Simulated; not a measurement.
# LaGaO3/LaScO3: band offsets and transmission through a thin layer, part 2 of 5

Wanted: offsets, T(E) and decay with thickness for LaGaO3/LaScO3. The lead is LaGaO3 perovskite(001) and the layer set into it LaScO3 perovskite(001), on a common net of side 4.07 Å (+3.6 % and +0.0 % against typed lattice constants near PBE's). Layer spacings come from each crystal relaxed along the normal on that net, and the joins take the mean spacing. The first steps treat the bulk crystals alone. PBEsol has lattice constants of its own, so the true strain differs.

PBEsol DFT, plane waves, PAW files (the session's first sound run).

So far. Step 3 (Band edges, strain 0, crystal LaScO3 perovskite(001)): The searched edges give 2.62 eV, as on the mesh.

The structure was built from a prototype and need not be the compound's stable phase.

## (4) Relaxing along the normal, strain 0.0356, crystal LaGaO3 perovskite(001)

System of this step: LaGaO3. It takes space group P4/mmm (No. 123, tetragonal). The conventional cell has a = 4.070 Å, b = 4.070 Å, c = 3.832 Å, α = 90.00°, β = 90.00°, γ = 90.00°. Nearest to O lie 2 Ga at 1.92 Å and 4 La at 2.88 Å. Nearest to La lie 12 O at 2.80 to 2.88 Å. O has 2 Ga at 2.04 Å and 4 La at 2.80 Å nearest. Nearest to Ga lie 6 O at 1.92 to 2.04 Å. Farther neighbours and most contacts between anions are not listed.

The crystal is held to the common net and relaxed along the normal.

input.yaml reads:

```yaml
crystal:
  lattice:
    - [4.07, 0.0, 0.0]
    - [0.0, 4.07, 0.0]
    - [0.0, 0.0, 3.832]
  atoms:
    - { symbol: O, position: [0.5, 0.5, 0.0] }
    - { symbol: La, position: [0.0, 0.0, 0.0] }
    - { symbol: O, position: [0.5, 0.0, 0.5] }
    - { symbol: O, position: [0.0, 0.5, 0.5] }
    - { symbol: Ga, position: [0.5, 0.5, 0.5] }
kpoints:
  mp_grid: { grid: [6, 6, 6] }
scf:
  occupations: { method: fixed }
  max_iter: 120
hamiltonian:
  xc: pbesol
output: {}
relax:
  f_tol: 0.01
  max_steps: 40
  cell: { fix: [a, b, angles] }
```

Run with:

```sh
> dft run input.yaml --threads 8 --pin off --max-ram 20480MiB --backend cpu --events-out ev --progress --plain --runs-dir out
```

Numbers of over 12 decimals in the logs are rounded to 6 here.

Log:

```text
[...]
Crystal: 5 atoms, lattice volume = 63.477 Å³
Basis set: ecut = 420 eV, 1277 PW (Γ), exchange–correlation on 60×60×54 points (8 copies of the dense FFT grid, shifted against one another)
Bands: 26, of which v1, the nominal top of the filled ones, is band 21 counted from 1 (20 counted from 0)
Symmetry: 16 space group operations
[...]
k-points: 40 of 216
[...]
SCF iter   1: F=—  HF=-11592.611531 eV  |F-HF|=—  |Δ(HF+E_count)|=         —  Δρ=1.91e-2  dr2=2.03e-1  ethr=1.77e-3  ⟨swp⟩=3.0  Hψ=3997  notcnv=0  defer=42
[...]
SCF iter   8: F=-11592.563709 eV  HF=-11592.563709 eV  |F-HF|=4.67e-10  |Δ(HF+E_count)|=   4.16e-8  Δρ=4.28e-6  dr2=1.83e-8  ethr=2.38e-10  ⟨swp⟩=4.0  Hψ=3698  notcnv=0
SCF 1 converged in 8 iterations: F = -11592.563709 eV  dr2 = 1.83e-8
[...]
relax step   1: F+E_penalty+E_count = -11592.56370911 eV  Δ(F+E_penalty+E_count) = +0.000e0 eV  max|allowed force component| = 1.349e-29 eV/Å  Δτ_max = 0.0000 Å  P = -14.331 GPa  Ω = 63.477 Å³  fix = [a, b, alpha, beta, gamma]  reactions: a -17.383, b -17.383 GPa  (8 SCF iters, dr2 threshold 1.00e-7 eV, accepted)
Crystal: 5 atoms, lattice volume = 62.590 Å³
Basis set: ecut = 420 eV, 1245 PW (Γ), exchange–correlation on 60×60×54 points (8 copies of the dense FFT grid, shifted against one another)
[...]
SCF iter   6: F=-11592.600961 eV  HF=-11592.600961 eV  |F-HF|=6.76e-8  |Δ(HF+E_count)|=   3.16e-7  Δρ=1.54e-5  dr2=1.58e-7  ethr=1.19e-9  ⟨swp⟩=4.6  Hψ=3752  notcnv=0
SCF 2 converged in 6 iterations: F = -11592.600961 eV  dr2 = 1.58e-7
relax step   2: F+E_penalty+E_count = -11592.60096113 eV  Δ(F+E_penalty+E_count) = -3.725e-2 eV  max|allowed force component| = 1.751e-29 eV/Å  Δτ_max = 0.0000 Å  P = -12.071 GPa  Ω = 62.590 Å³  energy of the carried Pulay correction = +3.650e-3 eV  fix = [a, b, alpha, beta, gamma]  reactions: a -16.195, b -16.195 GPa  (6 SCF iters, dr2 threshold 5.00e-7 eV, accepted)
Crystal: 5 atoms, lattice volume = 61.820 Å³
Basis set: ecut = 420 eV, 1221 PW (Γ), exchange–correlation on 60×60×54 points (8 copies of the dense FFT grid, shifted against one another)
[...]
SCF iter   6: F=-11592.612437 eV  HF=-11592.612437 eV  |F-HF|=6.56e-8  |Δ(HF+E_count)|=   2.81e-7  Δρ=1.52e-5  dr2=1.47e-7  ethr=1.19e-9  ⟨swp⟩=4.7  Hψ=3785  notcnv=0
SCF 3 converged in 6 iterations: F = -11592.612437 eV  dr2 = 1.47e-7
relax step   3: F+E_penalty+E_count = -11592.61243666 eV  Δ(F+E_penalty+E_count) = -1.148e-2 eV  max|allowed force component| = 1.680e-29 eV/Å  Δτ_max = 0.0000 Å  P = -9.900 GPa  Ω = 61.820 Å³  energy of the carried Pulay correction = +6.863e-3 eV  fix = [a, b, alpha, beta, gamma]  reactions: a -15.080, b -15.080 GPa  (6 SCF iters, dr2 threshold 5.00e-7 eV, accepted)
[...]
relax step   4: F+E_penalty+E_count = -11592.61221954 eV  Δ(F+E_penalty+E_count) = +2.171e-4 eV  max|allowed force component| = 1.452e-29 eV/Å  Δτ_max = 0.0000 Å  P = -10.131 GPa  Ω = 61.899 Å³  energy of the carried Pulay correction = +6.532e-3 eV  fix = [a, b, alpha, beta, gamma]  reactions: a -15.198, b -15.198 GPa  (4 SCF iters, dr2 threshold 5.00e-7 eV, accepted)
[...]
relax step   5: F+E_penalty+E_count = -11592.60743855 eV  Δ(F+E_penalty+E_count) = +4.781e-3 eV  max|allowed force component| = 1.262e-29 eV/Å  Δτ_max = 0.0000 Å  P = -10.278 GPa  Ω = 61.899 Å³  fix = [a, b, alpha, beta, gamma]  reactions: a -15.283, b -15.283 GPa  stress off target by 2.67e-1 GPa on what of the cell is left free  SCF on the basis re-selected at this cell (its energy is not comparable with the rows above)  (8 SCF iters)
[...]
relax step   6: F+E_penalty+E_count = -11592.60766019 eV  Δ(F+E_penalty+E_count) = -2.216e-4 eV  max|allowed force component| = 9.151e-30 eV/Å  Δτ_max = 0.0000 Å  P = -10.144 GPa  Ω = 61.853 Å³  energy of the carried Pulay correction = +1.835e-4 eV  fix = [a, b, alpha, beta, gamma]  reactions: a -15.217, b -15.217 GPa  (4 SCF iters, dr2 threshold 1.78e-7 eV, accepted)
[...]
SCF iter   6: F=-11592.607432 eV  HF=-11592.607432 eV  |F-HF|=0.00e0  |Δ(HF+E_count)|=  2.18e-11  Δρ=1.24e-7  dr2=6.73e-12  ethr=1.00e-12  ⟨swp⟩=4.2  Hψ=3724  notcnv=0
SCF 7 converged in 6 iterations: F = -11592.607432 eV  dr2 = 6.73e-12
relax step   7: F+E_penalty+E_count = -11592.60743225 eV  Δ(F+E_penalty+E_count) = +2.279e-4 eV  max|allowed force component| = 1.452e-29 eV/Å  Δτ_max = 0.0000 Å  P = -10.147 GPa  Ω = 61.853 Å³  fix = [a, b, alpha, beta, gamma]  reactions: a -15.217, b -15.217 GPa  stress off target by 6.18e-3 GPa on what of the cell is left free  SCF on the basis re-selected at this cell (its energy is not comparable with the rows above)  (6 SCF iters)
[...]
SCF converged after 6 iterations
Free energy (F): -11592.607432 eV
[...]
Internal energy: -11592.607432 eV  (E = F + TS)
E sigma→0 (E₀):  -11592.607432 eV
Fermi energy:    10.744498 eV
[...]
--- Stress (GPa, compression-positive) ---
      -15.217117       0.000000       0.000000
        0.000000     -15.217117       0.000000
        0.000000       0.000000      -0.006182
  P = ⅓ Tr σ = -10.1468 GPa (-101.468 kbar)
--- Relaxed structure (5 steps of the walk, 5 accepted, 2 SCFs on fresh bases) ---
[...]
cell:  # Å, volume = 61.8526 Å³
    - [4.07, 0.0, 0.0]
    - [0.0, 4.07, 0.0]
    - [0.0, 0.0, 3.733958]
  atoms:
    - { symbol: O, position: [0.5, 0.5, 0.0] }
    - { symbol: La, position: [0, 0, 0.0] }
    - { symbol: O, position: [0.5, 0, 0.5] }
    - { symbol: O, position: [0, 0.5, 0.5] }
    - { symbol: Ga, position: [0.5, 0.5, 0.5] }
```

Run time: 1.8 s. Hardware: 8 threads of AMD EPYC 9R45, shared host; peak memory 0.57 GiB.

Step by step:

```csv
step,energy less that of the first step (eV),largest force component (eV/Å),pressure (GPa),volume (Å³)
1,0.0000,0.0000,-14.33,63.48
2,-0.0373,0.0000,-12.07,62.59
3,-0.0487,0.0000,-9.90,61.82
4,-0.0485,0.0000,-10.13,61.90
5*,-0.0437,0.0000,-10.28,61.90
6,-0.0440,0.0000,-10.14,61.85
7*,-0.0437,0.0000,-10.15,61.85
```

Relaxation steps marked * repeat the geometry before them on a plane-wave basis chosen anew for their cell, so energy and pressure can jump there.

Forces are held to the 16 operations that the run works with; a distortion that breaks them can't arise in this run.

```csv
"conventional cell, symmetrised",before,after,change
a (Å),4.070,4.070,+0.0 %
b (Å),4.070,4.070,+0.0 %
c (Å),3.832,3.734,-2.6 %
volume (Å³/atom),12.70,12.37,-2.6 %
```

The relaxed structure:

```xyz
5
Lattice="4.0700 0.0000 0.0000 0.0000 4.0700 0.0000 0.0000 0.0000 3.7340" Properties=species:S:1:pos:R:3 pbc="T T T"
O     2.0350    2.0350    0.0000
La    0.0000    0.0000    0.0000
O     2.0350    0.0000    1.8670
O     0.0000    2.0350    1.8670
Ga    2.0350    2.0350    1.8670
```

This step gave:

| Item | Value |
| --- | --- |
| free energy | -11592.6074 eV |
| Fermi energy | 10.74 eV |
| pressure | -10.15 GPa |

## (5) The bulk crystal and its band edges, strain 0.0356, crystal LaGaO3 perovskite(001)

The band edges of the next crystal.

Edit input.yaml of step 4 so:

```diff
@@ -4,3 +4,3 @@
     - [0.0, 4.07, 0.0]
-    - [0.0, 0.0, 3.832]
+    - [0.0, 0.0, 3.7339575857]
   atoms:
@@ -13,2 +13,3 @@
   mp_grid: { grid: [6, 6, 6] }
+  band_path: { path: [VBM, CBM], npoints: 24 }
 scf:
@@ -18,6 +19,7 @@
   xc: pbesol
-output: {}
-relax:
-  f_tol: 0.01
-  max_steps: 40
-  cell: { fix: [a, b, angles] }
+output:
+  eigenvalues: true
+checkpoint:
+  write: LaGaO3.run
+  compress: false
+  write_wavefunctions: false
```

Log:

```text
[...]
Crystal: 5 atoms, lattice volume = 61.853 Å³
Basis set: ecut = 420 eV, 1221 PW (Γ)
Bands: 26, of which v1, the nominal top of the filled ones, is band 21 counted from 1 (20 counted from 0)
Symmetry: 16 space group operations
[...]
k-points: 40 of 216
[...]
SCF iter   1: F=—  HF=-11592.654288 eV  |F-HF|=—  |Δ(HF+E_count)|=         —  Δρ=1.92e-2  dr2=1.97e-1  ethr=1.77e-3  ⟨swp⟩=3.1  Hψ=3985  notcnv=0  defer=49
[...]
SCF iter   8: F=-11592.607424 eV  HF=-11592.607424 eV  |F-HF|=2.13e-9  |Δ(HF+E_count)|=   1.20e-8  Δρ=4.01e-6  dr2=1.69e-8  ethr=2.38e-10  ⟨swp⟩=7.8  Hψ=3493  notcnv=0
SCF 1 converged in 8 iterations: F = -11592.607424 eV  dr2 = 1.69e-8
[...]
SCF converged after 8 iterations
Free energy (F): -11592.607424 eV
[...]
Internal energy: -11592.607424 eV  (E = F + TS)
E sigma→0 (E₀):  -11592.607424 eV
Fermi energy:    10.744498 eV
[...]
--- Band table (eV; the first three rows and the last of 40) ---
  k-point 0: bands = [... 17 lower, 9.4733, 10.2327, 10.3980, 10.3980, 13.2720, 13.7445, 14.3535, 14.4940, ... 1 higher]
  k-point 1: bands = [... 17 lower, 9.1575, 9.6580, 10.2368, 10.2368, 13.7182, 14.4553, 14.4916, 14.6142, ... 1 higher]
  k-point 2: bands = [... 17 lower, 9.0146, 9.0146, 9.8126, 9.8126, 14.1500, 14.3915, 14.5370, 14.5946, ... 1 higher]
  k-point 39: bands = [... 17 lower, 10.2989, 10.5818, 10.7445, 10.7445, 14.2927, 14.4484, 14.4484, 14.5721, ... 1 higher]
```

Wall time 0.73 s (8 threads); peak memory 0.51 GiB; 3.9 s of CPU time.

Numbers from this step:

```
gap on the k-mesh   : 2.527 eV
gap on path         : 2.527 eV, by band count; negative where bands overlap
edge places on path : 0, 1.378 1/A along the path
```

The electronic bands at the labelled points (eV, zero at the Fermi level (highest filled level under fixed occupations); v1 is the highest filled band, c1 the lowest empty one):

```csv
point,v4,v3,v2,v1,c1,c2,c3,c4
VBM,-0.45,-0.16,0.00,0.00,3.55,3.70,3.70,3.83
halfway,-2.21,-0.86,-0.48,-0.37,3.46,3.66,3.68,3.76
CBM,-1.27,-0.51,-0.35,-0.35,2.53,3.00,3.61,3.75
```

The searched edges give 2.53 eV, as on the mesh.

## (6) Transmission through the layer, stack LaGaO3 10 / LaScO3 2, barrier thickness 3.94 Å

This step: PBEsol DFT, plane waves, PAW files; ballistic transmission by layer matching, the first crystal as both leads.

System of this step: LaGaO3 (10) / LaScO3 (2). The cell holds 30 atoms: 18 O, 6 La, 5 Ga and 1 Sc. Cell: a = 4.070 Å, b = 4.070 Å, c = 22.673 Å, α = 90.0°, β = 90.0°, γ = 90.0°. Regions: 0: LaGaO3, 25 atoms (15 O, 5 La and 5 Ga); 1: LaScO3, 5 atoms (3 O, 1 La and 1 Sc). The structure's axis is c.

The layer is set into the first crystal, whose middle serves as both leads. T(E) is solved over a window about the lead's gap, at the wavevectors (0, 0) and (0.5, 0.5).

input.yaml reads:

```yaml
crystal:
  lattice:
    - [4.07, 0.0, 0.0]
    - [0.0, 4.07, 0.0]
    - [0.0, 0.0, 22.6727935701]
  atoms:
    - { symbol: O, position: [0.5, 0.5, 0.0] }
    - { symbol: La, position: [0.0, 0.0, 0.0] }
    - { symbol: O, position: [0.5, 0.0, 0.0823444534] }
    - { symbol: O, position: [0.0, 0.5, 0.0823444534] }
    - { symbol: Ga, position: [0.5, 0.5, 0.0823444534] }
    - { symbol: O, position: [0.5, 0.5, 0.1646889067] }
    - { symbol: La, position: [0.0, 0.0, 0.1646889067] }
    - { symbol: O, position: [0.5, 0.0, 0.2470333601] }
    - { symbol: O, position: [0.0, 0.5, 0.2470333601] }
    - { symbol: Ga, position: [0.5, 0.5, 0.2470333601] }
    - { symbol: O, position: [0.5, 0.5, 0.3293778135] }
    - { symbol: La, position: [0.0, 0.0, 0.3293778135] }
    - { symbol: O, position: [0.5, 0.0, 0.4117222668] }
    - { symbol: O, position: [0.0, 0.5, 0.4117222668] }
    - { symbol: Ga, position: [0.5, 0.5, 0.4117222668] }
    - { symbol: O, position: [0.5, 0.5, 0.4940667202] }
    - { symbol: La, position: [0.0, 0.0, 0.4940667202] }
    - { symbol: O, position: [0.5, 0.0, 0.5764111736] }
    - { symbol: O, position: [0.0, 0.5, 0.5764111736] }
    - { symbol: Ga, position: [0.5, 0.5, 0.5764111736] }
    - { symbol: O, position: [0.5, 0.5, 0.6587556269] }
    - { symbol: La, position: [0.0, 0.0, 0.6587556269] }
    - { symbol: O, position: [0.5, 0.0, 0.7411000803] }
    - { symbol: O, position: [0.0, 0.5, 0.7411000803] }
    - { symbol: Ga, position: [0.5, 0.5, 0.7411000803] }
    - { symbol: O, position: [0.5, 0.5, 0.8264111736] }
    - { symbol: La, position: [0.0, 0.0, 0.8264111736] }
    - { symbol: O, position: [0.5, 0.0, 0.9146889067] }
    - { symbol: O, position: [0.0, 0.5, 0.9146889067] }
    - { symbol: Sc, position: [0.5, 0.5, 0.9146889067] }
kpoints:
  mp_grid: { grid: [6, 6, 1] }
scf:
  occupations: { method: fixed }
  max_iter: 120
hamiltonian:
  xc: pbesol
output:
  eigenvalues: true
  transmission:
    leads: [[10, 15]]
    kpoints: [[0.0, 0.0], [0.5, 0.5]]
    e_range: [-1.5, 4.5]
    de: 0.07
  write_potential: true
  write_density: true
  volumetric_format: npy
```

Log:

```text
[...]
Crystal: 30 atoms, lattice volume = 375.573 Å³
Basis set: ecut = 420 eV, 7371 PW (Γ)
Bands: 155, of which v1, the nominal top of the filled ones, is band 125 counted from 1 (124 counted from 0)
Symmetry: 8 space group operations
[...]
k-points: 10 of 36
[...]
SCF iter   1: F=—  HF=-67927.920777 eV  |F-HF|=—  |Δ(HF+E_count)|=         —  Δρ=1.86e-2  dr2=1.13e0  ethr=1.77e-3  ⟨swp⟩=3.2  Hψ=5262  notcnv=0  defer=187
[...]
SCF iter   9: F=-67927.653077 eV  HF=-67927.653077 eV  |F-HF|=1.62e-8  |Δ(HF+E_count)|=   3.29e-8  Δρ=2.73e-6  dr2=3.63e-8  ethr=4.00e-11  ⟨swp⟩=12.1  Hψ=6843  notcnv=0
SCF 1 converged in 9 iterations: F = -67927.653077 eV  dr2 = 3.63e-8
[...]
transmission: 18 of 68 steps passed
transmission: 31 of 68 steps passed
[...]
transmission: 68 of 68 steps passed
SCF converged after 9 iterations
Free energy (F): -67927.653077 eV
[...]
Internal energy: -67927.653077 eV  (E = F + TS)
E sigma→0 (E₀):  -67927.653077 eV
Fermi energy:    10.672799 eV
[...]
--- Band table (eV; the first three rows and the last of 10) ---
  k-point 0: bands = [... 121 lower, 10.2956, 10.2956, 10.6075, 10.6075, 13.2548, 13.6307, 13.6938, 13.9044, ... 26 higher]
  k-point 1: bands = [... 121 lower, 10.1902, 10.3205, 10.3965, 10.4992, 13.6228, 13.8208, 13.8863, 13.9904, ... 26 higher]
  k-point 2: bands = [... 121 lower, 10.3222, 10.3801, 10.4493, 10.5248, 13.9687, 13.9802, 14.0555, 14.0806, ... 26 higher]
  k-point 9: bands = [... 121 lower, 10.3575, 10.4297, 10.6728, 10.6728, 13.9835, 13.9835, 14.0493, 14.1365, ... 26 higher]
--- Transmission ---
  basis      : 145 plane waves across, 34 finite elements along
  points     : 2, as listed
  energies   : 86 from -1.500000 to 4.450000 eV about the Fermi level, 0.070000 eV apart; the leads are filled to 1.291006 eV, and channels, transmission and decay are at 1.300000 eV
  crystal 0  : O3La1Ga1, at the sites [10, 15], period 3.7340 Å, over 18.67 Å; its Hamiltonian steps by up to 16.2 meV
    offset         : up to 0.0000 Å between an atom of the period and one for which it stands
    channels       : 0.000000e0 a spin
    conductance    : none, the energies end too early or step too widely for 300 K: set another output.transmission.e_range or a lower de, or, where they end at an eighth of basis.ecutwfc, a higher one
    slowest decay  : 0.2732 /Å at (0.0000, 0.0000)
  junction   : crystal 0 to crystal 0, 10.97 to 29.91 Å
    transmission   : 0.000000e0 a spin
[...]
```

Wall time 6.5 s (8 threads); peak memory 2.4 GiB.

This step gave:

* free energy: -67927.6531 eV
* Fermi energy: 10.67 eV
* gap on the k-mesh: 2.582 eV
* potential step in the lower lead: 16.2 meV
* slowest decay in the lead, at its filling level: 0.2732 Å⁻¹

One spin. Transmission, mean over the listed wavevectors against energy, zero at the highest filled level on the SCF mesh:

```csv
energy (eV),"transmission, mean over the listed wavevectors"
-1.5000,2.58
-1.4300,2.75
-1.2200,1.71
-1.0100,1.76
-0.7300,1.80
-0.5200,1.62
-0.2400,1.16
-0.0300,0.777
0.2500,0
0.5300,0
0.7400,0
1.0200,0
1.2300,0
1.5100,0
1.7200,0
2.0000,0
2.2800,0
2.4900,0
2.7700,0.414
2.9800,0.446
3.0500,0.449
3.2600,0.186
3.4700,0.0540
3.7500,0.159
4.0300,0.484
4.2400,1.02
```

Lower lead, k parallel (0, 0); values up to 1.5 1/Å, a degenerate pair printed once or twice; energies at which all values exceed this have no row. Table of Im kz of the slowest decaying states by energy, zero at the highest filled level on the SCF mesh:

```csv
energy (eV),decay 1 (Å⁻¹),decay 2 (Å⁻¹),decay 3 (Å⁻¹),decay 4 (Å⁻¹)
-1.5000,0.562,0.736,-,-
-1.2200,0.0718,0.207,0.555,0.717
-1.0100,0.191,0.295,0.549,0.704
-0.7300,0.265,0.362,0.538,0.687
-0.5200,0.301,0.397,0.530,0.674
-0.2400,0.156,0.201,0.335,0.431
-0.0300,0.201,0.354,0.366,0.451
0.2500,0.239,0.371,0.467,0.485
0.5300,0.261,0.383,0.464,0.485
0.7400,0.270,0.388,0.446,0.494
1.0200,0.276,0.390,0.417,0.504
1.2300,0.274,0.390,0.393,0.509
1.5100,0.267,0.356,0.385,0.515
1.7200,0.256,0.324,0.379,0.517
2.0000,0.234,0.273,0.367,0.520
2.2800,0.186,0.218,0.351,0.521
2.4900,0.0910,0.186,0.335,0.522
2.7700,0.131,0.308,0.525,0.561
2.9800,0.0545,0.282,0.531,0.558
3.2600,0.233,0.553,0.558,0.936
3.4700,0.172,0.573,0.620,0.637
3.7500,0.451,0.617,0.916,0.931
4.0300,0.185,0.423,0.464,0.639
4.2400,0.240,0.440,0.497,0.833
```

Lower lead, k parallel (0, 0). Re kz of states that move upwards against energy, zero at the highest filled level on the SCF mesh:

```csv
energy (eV),channel 1 (Å⁻¹),channel 2 (Å⁻¹),channel 3 (Å⁻¹),channel 4 (Å⁻¹),channel 5 = channel 6 (Å⁻¹)
-1.430,-0.388,-0.181,-0.136,-0.136,-
-1.220,-0.729,-0.729,-0.327,-,-
-1.010,-0.614,-0.614,-0.263,-,-
-0.800,-0.497,-0.497,-0.194,-,-
-0.590,-0.362,-0.362,-0.105,-,-
-0.380,-0.160,-0.160,-,-,-
-0.170,-,-,-,-,-
-0.030,-,-,-,-,-
0.180,-,-,-,-,-
0.390,-,-,-,-,-
0.600,-,-,-,-,-
0.810,-,-,-,-,-
1.020,-,-,-,-,-
1.230,-,-,-,-,-
1.370,-,-,-,-,-
1.580,-,-,-,-,-
1.790,-,-,-,-,-
2.000,-,-,-,-,-
2.210,-,-,-,-,-
2.420,-,-,-,-,-
2.630,0.110,-,-,-,-
2.770,0.186,-,-,-,-
2.980,0.275,-,-,-,-
3.190,0.112,0.367,-,-,-
3.400,0.171,0.526,-,-,-
3.610,0.217,-,-,-,-
3.820,0.259,-,-,-,-
4.030,-0.244,-0.244,0.105,0.299,-
4.170,0.248,0.329,-,-,-
4.380,0.187,0.322,0.378,-,-
```

Lower lead, k parallel (0.5, 0.5); values up to 1.5 1/Å, a degenerate pair printed once or twice; energies at which all values exceed this have no row. Table of Im kz of the slowest decaying states by energy, zero at the highest filled level on the SCF mesh:

```csv
energy (eV),decay 1 (Å⁻¹),decay 2 (Å⁻¹),decay 3 (Å⁻¹),decay 4 (Å⁻¹)
-1.5000,0.269,0.753,1.08,1.19
-1.2200,0.338,0.793,0.983,1.18
-1.0100,0.380,0.816,0.883,1.09
-0.7300,0.427,0.660,0.841,0.893
-0.5200,0.459,0.514,0.856,1.13
-0.2400,0.498,0.690,0.778,0.873
-0.0300,0.108,0.526,0.849,0.883
0.2500,0.189,0.198,0.561,0.894
0.5300,0.255,0.268,0.596,0.904
0.7400,0.288,0.306,0.624,0.910
1.0200,0.324,0.343,0.665,0.917
1.2300,0.347,0.363,0.703,0.921
1.5100,0.373,0.382,0.787,0.926
1.7200,0.389,0.391,0.860,0.920
2.0000,0.398,0.407,0.813,0.882
2.2800,0.401,0.421,0.761,0.837
2.4900,0.399,0.429,0.719,0.796
2.7700,0.395,0.437,0.654,0.727
2.9800,0.389,0.443,0.597,0.656
3.2600,0.384,0.460,0.495,0.505
3.4700,0.231,0.363,0.387,0.525
3.7500,0.185,0.222,0.266,0.477
4.0300,0.203,0.218,0.559,0.590
4.2400,0.133,0.207,0.238,0.251
```

At the listed wavevectors the lead's channels close after -0.03 eV and open again at +2.56 eV (grid energies). At +2.76 eV, 0.2 eV over the upper of these grid energies, the mean transmission is 0.41, and at -0.23 eV it is 1.1. In the worse lead the potential repeats within 16 meV, which the program lets pass.

[end of part 2 of 5]

[Logs are printed without paths, hosts, clocks, repeated set-up lines and the standing remarks that a program may print on its own settings, such as how far it seeks lower states.]

[Hosts, paths, dates, database ids (printed as entryN), source tags and the programs' standing remarks are cut or masked in the printed files.]
